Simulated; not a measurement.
Computed results, one entry a study.

### Slab bands of 3 layers of Pb on Au(111)

The cell holds 11 atoms: 8 Au and 3 Pb. Cell: a = 2.885 Å, b = 2.885 Å, c = 41.556 Å, α = 90.0°, β = 90.0°, γ = 60.0°. Vacuum lies along c.

```
method                                                                           : plane-wave DFT, PBE, built-in PAW (and 2 further levels or steps)
program                                                                          : unnamed code
settings of one run                                                              : cutoff 420 eV, 18×18×1 k-mesh, Fermi-Dirac occupations, smearing width 0.05 eV, surface 3 layers of Pb on Au(111), PAW set soft 2
cost                                                                             : 5 runs, 59 min in all on 4 threads of Arm Neoverse V1, shared host (the runs of this entry)
notes                                                                            : The program’s warnings: vacuum density over bound and xc potential rough in thin density. In a stack or overlayer this thin such levels are confined to a layer and are no surface states in the usual sense. Levels are listed where the outer two layers of both faces together hold 0.3 more of the projected weight than an even spread would give them (0.9 at most); these levels are without spin-orbit coupling; free-electron-like surface states are only partly caught by such projections, and levels that are merely confined by the slab can pass too. [rest of the remark cut]
work function, upper face                                                        : 3.84 eV
work function, lower face                                                        : 5.28 eV
largest split over 2k that stays linear in k                                     : 0.813 eV Å
level with weight on the outer layers nearest the Fermi level at the zone centre : -2.30 eV
level with weight on the outer layers nearest the Fermi level at K               : -1.56 eV
level with weight on the outer layers nearest the Fermi level at M               : 1.21 eV
```

9 levels at the symmetry points, from 3 eV under the Fermi level to 2.0 eV over it, pass the bound for weight on the outer layers; the nearest lies at +1.21 eV at M. Atoms moved by up to 3.5 Å in the relaxation, so the end structure is to be read from its coordinates and not from the name.

[Logs are printed without paths, hosts, clocks, repeated set-up lines and the standing remarks that a program may print on its own settings, such as how far it seeks lower states.]

[Hosts, paths, dates, database ids (printed as entryN), source tags and the programs' standing remarks are cut or masked in the printed files.]

[Maps of the electrostatic potential energy from the program leave out the sawtooth potential of an applied field or a dipole correction, so their vacuum need not be flat; planar profiles and work functions include it.]
